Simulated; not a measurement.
# CaSe (001) on Au(100): work function and capacitance, part 2 of 6

Wanted: Δφ, ε and EOT of CaSe (001) on Au(100).

Plane-wave DFT, PBE, built-in PAW (the session's first sound run).

So far, work function, upper face (eV): step 2 (the bare metal) 5.02.

**3. Film on the metal, relaxed, 10 atoms, units 1**

System of this step: 1 unit of CaSe (001) on Au(100). The cell holds 10 atoms: 8 Au, 1 Ca and 1 Se. Its edges and angles: a = 4.186 Å, b = 4.186 Å, c = 26.684 Å, α = 90.0°, β = 90.0°, γ = 90.0°. Regions: metal, 8 atoms (8 Au); film, 2 atoms (1 Ca and 1 Se). Vacuum lies along c.

The structure is relaxed first, because levels and dipoles at a surface follow the positions of the outer atoms.

input.yaml reads:

```yaml
crystal:
  lattice:
    - [4.18607214, 0.0, 0.0]
    - [0.0, 4.18607214, 0.0]
    - [0.0, 0.0, 26.6836211907]
  atoms:
    - { symbol: Au, position: [0.0, 0.5, 0.3372855556] }
    - { symbol: Au, position: [0.5, 0.0, 0.3372855556] }
    - { symbol: Au, position: [0.0, 0.0, 0.412183201] }
    - { symbol: Au, position: [0.5, 0.5, 0.412183201] }
    - { symbol: Au, position: [0.0, 0.5, 0.4870808464] }
    - { symbol: Au, position: [0.5, 0.0, 0.4870808464] }
    - { symbol: Au, position: [0.0, 0.0, 0.5619784917] }
    - { symbol: Au, position: [0.5, 0.5, 0.5619784917] }
    - { symbol: Ca, position: [0.5, 0.5, 0.6627144444] }
    - { symbol: Se, position: [0.0, 0.0, 0.6627144444] }
kpoints:
  mp_grid: { grid: [8, 8, 1] }
hamiltonian:
  xc: pbe
scf:
  occupations: { method: fermi_dirac, width: 0.1 }
  convergence: { dr2_threshold: 1.0e-09 }
efield:
  axis: 3
  dipole_correction: true
  ramp_position: 0.97
  ramp_width: 0.06
relax:
  f_tol: 0.01
  max_steps: 90
  constraints: [{ sites: [0, 1, 2, 3] }]
output:
  write_potential: true
  write_density: true
  volumetric_format: npy
```

Run with:

```
$ dft run input.yaml --threads 4 --pin off --max-ram 12288MiB --backend cpu --events-out ev --progress --plain --runs-dir out
```

Numbers of over 12 decimals in the logs are rounded to 6 here.

The program printed:

```text
[...]
Crystal: 10 atoms, lattice volume = 467.582 Å³
Basis set: ecut = 420 eV, 9057 PW (Γ), exchange–correlation on 60×60×360 points (8 copies of the dense FFT grid, shifted against one another)
Bands: 107, of which v1, the nominal top of the filled ones, is band 89 counted from 1 (88 counted from 0)
Symmetry: 8 space group operations
[...]
k-points: 15 of 64
[...]
SCF iter   1: F=—  HF=-112482.296390 eV  |F-HF|=—  |Δ(HF+E_count)|=         —  Δρ=2.88e-3  dr2=1.10e0  ethr=1.77e-3  p=0.135 e·Å  D=5.24e-2 V/Å  ΔV_dip=-1.40 eV  dr2_dipole=5.29e-1  V_vac-E_F(+/−)=3.20/4.60 eV  ⟨swp⟩=8.5  Hψ=7122  notcnv=0  defer=44
[...]
SCF iter  10: F=-112482.266114 eV  HF=-112482.266114 eV  |F-HF|=3.51e-9  |Δ(HF+E_count)|=   1.76e-8  Δρ=2.39e-7  dr2=3.17e-10  ethr=1.00e-12  p=0.185 e·Å  D=7.15e-2 V/Å  ΔV_dip=-1.91 eV  dr2_dipole=4.42e-12  V_vac-E_F(+/−)=3.11/5.02 eV  ⟨swp⟩=8.9  Hψ=9438  notcnv=0
SCF 1 converged in 10 iterations: F = -112482.266114 eV  dr2 = 3.17e-10
[...]
relax step   1: F+E_penalty+E_count = -112482.26611405 eV  Δ(F+E_penalty+E_count) = +0.000e0 eV  max|allowed force component| = 9.266e-1 eV/Å  Δτ_max = 0.0000 Å  (10 SCF iters, accepted)
[...]
SCF iter  10: F=-112482.454016 eV  HF=-112482.454016 eV  |F-HF|=2.24e-9  |Δ(HF+E_count)|=   1.73e-8  Δρ=1.52e-7  dr2=8.48e-11  ethr=1.00e-12  p=0.151 e·Å  D=5.86e-2 V/Å  ΔV_dip=-1.56 eV  dr2_dipole=1.69e-13  V_vac-E_F(+/−)=3.47/5.04 eV  ⟨swp⟩=8.1  Hψ=9287  notcnv=0
SCF 2 converged in 10 iterations: F = -112482.454016 eV  dr2 = 8.48e-11
relax step   2: F+E_penalty+E_count = -112482.45401577 eV  Δ(F+E_penalty+E_count) = -1.879e-1 eV  max|allowed force component| = 2.241e-1 eV/Å  Δτ_max = 0.1950 Å  (10 SCF iters, accepted)
SCF iter   1: F=—  HF=-112482.530443 eV  |F-HF|=—  |Δ(HF+E_count)|=         —  Δρ=5.20e-3  dr2=2.06e-1  ethr=1.12e-3  p=0.151 e·Å  D=5.86e-2 V/Å  ΔV_dip=-1.56 eV  dr2_dipole=4.07e-3  V_vac-E_F(+/−)=3.51/5.07 eV  ⟨swp⟩=7.2  Hψ=4715  notcnv=0  defer=81
[...]
SCF iter  10: F=-112482.490721 eV  HF=-112482.490721 eV  |F-HF|=1.11e-9  |Δ(HF+E_count)|=   7.48e-9  Δρ=1.71e-7  dr2=1.79e-10  ethr=1.00e-12  p=0.138 e·Å  D=5.33e-2 V/Å  ΔV_dip=-1.42 eV  dr2_dipole=4.32e-12  V_vac-E_F(+/−)=3.62/5.04 eV  ⟨swp⟩=8.2  Hψ=9181  notcnv=0
SCF 3 converged in 10 iterations: F = -112482.490721 eV  dr2 = 1.79e-10
relax step   3: F+E_penalty+E_count = -112482.49072141 eV  Δ(F+E_penalty+E_count) = -3.671e-2 eV  max|allowed force component| = 8.238e-2 eV/Å  Δτ_max = 0.1946 Å  (10 SCF iters, accepted)
[...]
relax step   4: F+E_penalty+E_count = -112482.49327729 eV  Δ(F+E_penalty+E_count) = -2.556e-3 eV  max|allowed force component| = 3.095e-2 eV/Å  Δτ_max = 0.0263 Å  (8 SCF iters, accepted)
[...]
relax step   5: F+E_penalty+E_count = -112482.49343088 eV  Δ(F+E_penalty+E_count) = -1.536e-4 eV  max|allowed force component| = 1.369e-2 eV/Å  Δτ_max = 0.0065 Å  (6 SCF iters, accepted)
SCF iter   1: F=—  HF=-112482.493099 eV  |F-HF|=—  |Δ(HF+E_count)|=         —  Δρ=7.24e-5  dr2=7.02e-5  ethr=1.42e-7  p=0.134 e·Å  D=5.20e-2 V/Å  ΔV_dip=-1.39 eV  dr2_dipole=2.46e-5  V_vac-E_F(+/−)=3.65/5.04 eV  ⟨swp⟩=3.1  Hψ=3495  notcnv=0  defer=100
[...]
SCF iter   6: F=-112482.493469 eV  HF=-112482.493469 eV  |F-HF|=7.77e-9  |Δ(HF+E_count)|=   2.25e-8  Δρ=3.06e-7  dr2=6.45e-10  ethr=1.00e-12  p=0.135 e·Å  D=5.22e-2 V/Å  ΔV_dip=-1.39 eV  dr2_dipole=2.62e-11  V_vac-E_F(+/−)=3.65/5.04 eV  ⟨swp⟩=8.5  Hψ=9456  notcnv=0
SCF 6 converged in 6 iterations: F = -112482.493469 eV  dr2 = 6.45e-10
relax step   6: F+E_penalty+E_count = -112482.49346879 eV  Δ(F+E_penalty+E_count) = -3.791e-5 eV  max|allowed force component| = 1.640e-3 eV/Å  Δτ_max = 0.0041 Å  (6 SCF iters, accepted)
NSCF: frozen V_eff on 15 k-points
[...]
SCF converged after 6 iterations
Free energy (F): -112482.493469 eV
[...]
Internal energy: -112482.399189 eV  (E = F + TS)
E sigma→0 (E₀):  -112482.446329 eV
Entropy (-TS):   -0.094280 eV (-9.428 meV/atom)
Fermi energy:    4.239291 eV
Dipole field:    D = 0.052194 V/Å  (p = 0.134870 e·Å, saw-weighted, corrected)
Work function:   Φ+ = 3.6469 eV   Φ− = 5.0396 eV
[...]
--- Forces (eV/Å), atoms counted from 1 ---
  atom   1  Au     0.00000000     0.00000000    -0.08066074
  atom   2  Au     0.00000000     0.00000000    -0.08066074
  atom   3  Au     0.00000000     0.00000000     0.11589957
  atom   4  Au    -0.00000000     0.00000000     0.04527074
  atom   5  Au     0.00000000     0.00000000    -0.00025732
  atom   6  Au     0.00000000     0.00000000    -0.00025732
  atom   7  Au    -0.00000000     0.00000000    -0.00012130
  atom   8  Au    -0.00000000     0.00000000     0.00160946
  atom   9  Ca     0.00000000     0.00000000    -0.00163956
  atom  10  Se     0.00000000     0.00000000     0.00080350
  max |Σ_I F_I| component: 1.37e-5 eV/Å
--- Band table (eV; the first three rows and the last of 15) ---
  k-point 0: bands = [... 85 lower, 2.9313, 2.9313, 3.0022, 4.4620, 5.8077, 5.9672, 6.2668, 6.2668, ... 14 higher]
  k-point 1: bands = [... 85 lower, 2.8028, 2.8703, 2.8878, 4.6501, 5.1292, 6.1198, 6.3125, 6.7371, ... 14 higher]
  k-point 2: bands = [... 85 lower, 2.6030, 2.6923, 3.2883, 3.5642, 4.9129, 5.3075, 6.6907, 6.7709, ... 14 higher]
  k-point 14: bands = [... 85 lower, 3.5734, 4.0074, 4.0074, 4.1002, 4.1722, 4.1722, 4.3874, 4.4318, ... 14 higher]
--- Relaxed structure (6 steps of the walk, 6 accepted, 0 SCFs on fresh bases) ---
  F+E_penalty+E_count = -112482.49346879 eV   max|allowed force component| = 1.640e-3 eV/Å
  atoms:
    - { symbol: Au, position: [0.0, 0.5, 0.3372855556] }
    - { symbol: Au, position: [0.5, 0.0, 0.3372855556] }
    - { symbol: Au, position: [0.0, 0.0, 0.412183] }
    - { symbol: Au, position: [0.5, 0.5, 0.412183] }
    - { symbol: Au, position: [0, 0.5, 0.489036] }
    - { symbol: Au, position: [0.5, 0.0, 0.489036] }
    - { symbol: Au, position: [0, 0.0, 0.575937] }
    - { symbol: Au, position: [0.5, 0.5, 0.560039] }
    - { symbol: Ca, position: [0.5, 0.5, 0.667367] }
    - { symbol: Se, position: [0, 0.0, 0.677494] }
```

Run time: 2.1 min. Hardware: 4 threads of Arm Neoverse V1, shared host; peak memory 1.5 GiB.

Step by step:

```
step  energy less that of the first step (eV)  largest force component (eV/Å)
   1                                   0.0000                          0.9266
   2                                  -0.1879                          0.2241
   3                                  -0.2246                          0.0824
   4                                  -0.2272                          0.0310
   5                                  -0.2273                          0.0137
   6                                  -0.2274                          0.0016
```

Forces are held to the 8 operations that the run works with; a distortion that breaks them can't arise in this run.

The atoms that moved most (Å):

```
atom     dx     dy      dz  length
Se10  0.000  0.000   0.394   0.394
 Au7  0.000  0.000   0.372   0.372
 Ca9  0.000  0.000   0.124   0.124
 Au5  0.000  0.000   0.052   0.052
 Au6  0.000  0.000   0.052   0.052
 Au8  0.000  0.000  -0.052   0.052
```

The relaxed structure:

```cif
data_structure
_symmetry_space_group_name_H-M 'P 1'
_symmetry_Int_Tables_number 1
_cell_length_a 4.1861
_cell_length_b 4.1861
_cell_length_c 26.6836
_cell_angle_alpha 90.000
_cell_angle_beta 90.000
_cell_angle_gamma 90.000
_cell_volume 467.58
loop_
_atom_site_label
_atom_site_type_symbol
_atom_site_fract_x
_atom_site_fract_y
_atom_site_fract_z
_atom_site_occupancy
Au1 Au 0.00000 0.50000 0.33729 1
Au2 Au 0.50000 0.00000 0.33729 1
Au3 Au 0.00000 0.00000 0.41218 1
Au4 Au 0.50000 0.50000 0.41218 1
Au5 Au 0.00000 0.50000 0.48904 1
Au6 Au 0.50000 0.00000 0.48904 1
Au7 Au 0.00000 0.00000 0.57594 1
Au8 Au 0.50000 0.50000 0.56004 1
Ca9 Ca 0.50000 0.50000 0.66737 1
Se10 Se 0.00000 0.00000 0.67749 1
```

This step gave:

```yaml
energy_at_zero_smearing: -112482.4463 eV
work_function_upper_face: 3.647 eV
work_function_lower_face: 5.040 eV
dipole_along_the_normal: 0.1349 e·Å
step_between_the_vacuum_levels: -1.393 eV
```

Running mean over 1.999 and then 2.96 Å of the planar mean; the ramp of the sawtooth is left out. The electron's electrostatic potential energy less the Fermi level by z:

```
z (Å)  electron's electrostatic potential energy less the Fermi level (eV)
    4                                                                 5.04
    5                                                                 5.02
    6                                                                 4.75
    7                                                                 2.59
    8                                                                -1.52
    9                                                                -5.61
   10                                                                -7.75
   11                                                                -7.91
   12                                                                -7.89
   13                                                                -7.66
   14                                                                -7.45
   15                                                                -6.18
   16                                                                -4.75
   17                                                                -4.11
   18                                                                -3.17
   19                                                                -1.14
   20                                                                 1.82
   21                                                                 3.38
   22                                                                 3.63
   23                                                                 3.65
```

The relaxation took 6 steps and lowered the energy by 0.23 eV; the largest force on the free atoms ends at 0.0016 eV/Å.

The work function is now 3.65 eV, -1.37 eV from the bare metal.

**4. Atoms held, 10 atoms, units 1, field 0.1 V/Å**

A sawtooth potential applies the field, turning back in the middle of the vacuum. With the dipole correction the typed value is the field outside the slab. The induced dipole is small, so the SCF threshold is tight.

input.yaml reads:

```yaml
crystal:
  lattice:
    - [4.18607214, 0.0, 0.0]
    - [0.0, 4.18607214, 0.0]
    - [0.0, 0.0, 26.6836211907]
  atoms:
    - { symbol: Au, position: [0.0, 0.5, 0.3372855556] }
    - { symbol: Au, position: [0.5, 0.0, 0.3372855556] }
    - { symbol: Au, position: [0.0, 0.0, 0.412183201] }
    - { symbol: Au, position: [0.5, 0.5, 0.412183201] }
    - { symbol: Au, position: [0.0, 0.5, 0.4890355802] }
    - { symbol: Au, position: [0.5, 0.0, 0.4890355802] }
    - { symbol: Au, position: [0.0, 0.0, 0.5759366227] }
    - { symbol: Au, position: [0.5, 0.5, 0.5600393592] }
    - { symbol: Ca, position: [0.5, 0.5, 0.6673673967] }
    - { symbol: Se, position: [0.0, 0.0, 0.6774937324] }
kpoints:
  mp_grid: { grid: [8, 8, 1] }
hamiltonian:
  xc: pbe
scf:
  occupations: { method: fermi_dirac, width: 0.1 }
  convergence: { dr2_threshold: 1.0e-10 }
efield:
  axis: 3
  dipole_correction: true
  ramp_position: 0.97
  ramp_width: 0.06
  amplitude: 0.1
output:
  write_potential: true
  write_density: true
  volumetric_format: npy
```

The program printed:

```text
[...]
Crystal: 10 atoms, lattice volume = 467.582 Å³
Basis set: ecut = 420 eV, 9057 PW (Γ)
Bands: 107, of which v1, the nominal top of the filled ones, is band 89 counted from 1 (88 counted from 0)
Symmetry: 8 space group operations
[...]
k-points: 15 of 64
[...]
SCF iter   1: F=—  HF=-112485.284851 eV  |F-HF|=—  |Δ(HF+E_count)|=         —  Δρ=3.94e-2  dr2=1.53e1  ethr=3.10e-3  p=0.116 e·Å  D=4.48e-2 V/Å  ΔV_dip=-1.20 eV  dr2_dipole=1.38e0  V_vac-E_F(+/−)=5.09/3.84 eV  ⟨swp⟩=11.0  Hψ=7771  notcnv=0  defer=18
[...]
SCF iter  13: F=-112482.512675 eV  HF=-112482.512675 eV  |F-HF|=1.16e-10  |Δ(HF+E_count)|=  7.28e-10  Δρ=4.37e-8  dr2=6.78e-12  ethr=1.00e-12  p=0.249 e·Å  D=9.63e-2 V/Å  ΔV_dip=-2.57 eV  dr2_dipole=9.90e-15  V_vac-E_F(+/−)=4.23/4.36 eV  ⟨swp⟩=14.1  Hψ=5864  notcnv=0
SCF 1 converged in 13 iterations: F = -112482.512675 eV  dr2 = 6.78e-12
[...]
SCF converged after 13 iterations
Free energy (F): -112482.512675 eV
[...]
Internal energy: -112482.418175 eV  (E = F + TS)
E sigma→0 (E₀):  -112482.465425 eV
Entropy (-TS):   -0.094500 eV (-9.450 meV/atom)
Fermi energy:    4.243797 eV
Dipole field:    D = 0.096278 V/Å  (p = 0.248785 e·Å, saw-weighted, corrected)
Work function:   not extracted (applied field tilts the vacuum); planar V_es + V_field profile in the machine report
[...]
--- Band table (eV; the first three rows and the last of 15) ---
  k-point 0: bands = [... 85 lower, 2.9528, 2.9528, 3.0024, 4.4684, 5.8265, 5.9900, 6.2716, 6.2716, ... 14 higher]
  k-point 1: bands = [... 85 lower, 2.8064, 2.8882, 2.8943, 4.6576, 5.1337, 6.1382, 6.3324, 6.7430, ... 14 higher]
  k-point 2: bands = [... 85 lower, 2.6062, 2.7109, 3.2943, 3.5709, 4.9152, 5.3155, 6.7055, 6.7902, ... 14 higher]
  k-point 14: bands = [... 85 lower, 3.5780, 4.0098, 4.0098, 4.1046, 4.1803, 4.1803, 4.3861, 4.4306, ... 14 higher]
```

The job ended after 39 s (4 threads; peak memory 1.7 GiB; 2.6 min of CPU time).

In the SCF lines HF is the Harris–Foulkes energy and dr2 the Hartree energy of the density residual, in eV; the loop may stop once dr2 is under the threshold and the program's other checks hold. Hψ counts applications of the Hamiltonian.

This step gave:

| Quantity | Value |
| --- | --- |
| energy at zero smearing | -112482.4654 eV |
| dipole along the normal | 0.2488 e·Å |

The dipole is 0.249 e·Å.

**5. Atoms held, 10 atoms, units 1, field -0.1 V/Å**

input.yaml: that of step 4 with these lines changed.

```diff
@@ -28,3 +28,3 @@
   ramp_width: 0.06
-  amplitude: 0.1
+  amplitude: -0.1
 output:
```

The program printed:

```text
[...]
Crystal: 10 atoms, lattice volume = 467.582 Å³
Basis set: ecut = 420 eV, 9057 PW (Γ)
Bands: 107, of which v1, the nominal top of the filled ones, is band 89 counted from 1 (88 counted from 0)
Symmetry: 8 space group operations
[...]
k-points: 15 of 64
[...]
SCF iter   1: F=—  HF=-112485.236028 eV  |F-HF|=—  |Δ(HF+E_count)|=         —  Δρ=3.92e-2  dr2=1.51e1  ethr=3.10e-3  p=-0.115 e·Å  D=-4.43e-2 V/Å  ΔV_dip=1.18 eV  dr2_dipole=1.43e0  V_vac-E_F(+/−)=3.89/5.16 eV  ⟨swp⟩=11.1  Hψ=7679  notcnv=0  defer=21
[...]
SCF iter  13: F=-112482.485703 eV  HF=-112482.485703 eV  |F-HF|=1.02e-10  |Δ(HF+E_count)|=  1.89e-10  Δρ=4.56e-8  dr2=6.95e-12  ethr=1.00e-12  p=0.021 e·Å  D=8.06e-3 V/Å  ΔV_dip=-0.21 eV  dr2_dipole=1.58e-13  V_vac-E_F(+/−)=3.00/5.67 eV  ⟨swp⟩=14.5  Hψ=5606  notcnv=0
SCF 1 converged in 13 iterations: F = -112482.485703 eV  dr2 = 6.95e-12
[...]
SCF converged after 13 iterations
Free energy (F): -112482.485703 eV
[...]
Internal energy: -112482.391623 eV  (E = F + TS)
E sigma→0 (E₀):  -112482.438663 eV
Entropy (-TS):   -0.094080 eV (-9.408 meV/atom)
Fermi energy:    4.233455 eV
Dipole field:    D = 0.008055 V/Å  (p = 0.020814 e·Å, saw-weighted, corrected)
Work function:   not extracted (applied field tilts the vacuum); planar V_es + V_field profile in the machine report
[...]
--- Band table (eV; the first three rows and the last of 15) ---
  k-point 0: bands = [... 85 lower, 2.9088, 2.9088, 3.0006, 4.4529, 5.7851, 5.9433, 6.2607, 6.2607, ... 14 higher]
  k-point 1: bands = [... 85 lower, 2.7961, 2.8531, 2.8799, 4.6402, 5.1233, 6.0965, 6.2908, 6.7299, ... 14 higher]
  k-point 2: bands = [... 85 lower, 2.5985, 2.6729, 3.2810, 3.5562, 4.9091, 5.2974, 6.6614, 6.7574, ... 14 higher]
  k-point 14: bands = [... 85 lower, 3.5674, 4.0038, 4.0038, 4.0944, 4.1627, 4.1627, 4.3875, 4.4317, ... 14 higher]
```

Elapsed: 40 s, on 4 threads; peak memory 1.7 GiB; 2.6 min of CPU time.

This step gave:

| Property | Result |
| --- | --- |
| energy at zero smearing | -112482.4387 eV |
| dipole along the normal | 0.02081 e·Å |

The dipole is 0.0208 e·Å.

[end of part 2 of 6]

[Logs are printed without paths, hosts, clocks, repeated set-up lines and the standing remarks that a program may print on its own settings, such as how far it seeks lower states.]

[Hosts, paths, dates, database ids (printed as entryN), source tags and the programs' standing remarks are cut or masked in the printed files.]

[Maps of the electrostatic potential energy from the program leave out the sawtooth potential of an applied field or a dipole correction, so their vacuum need not be flat; planar profiles and work functions include it.]
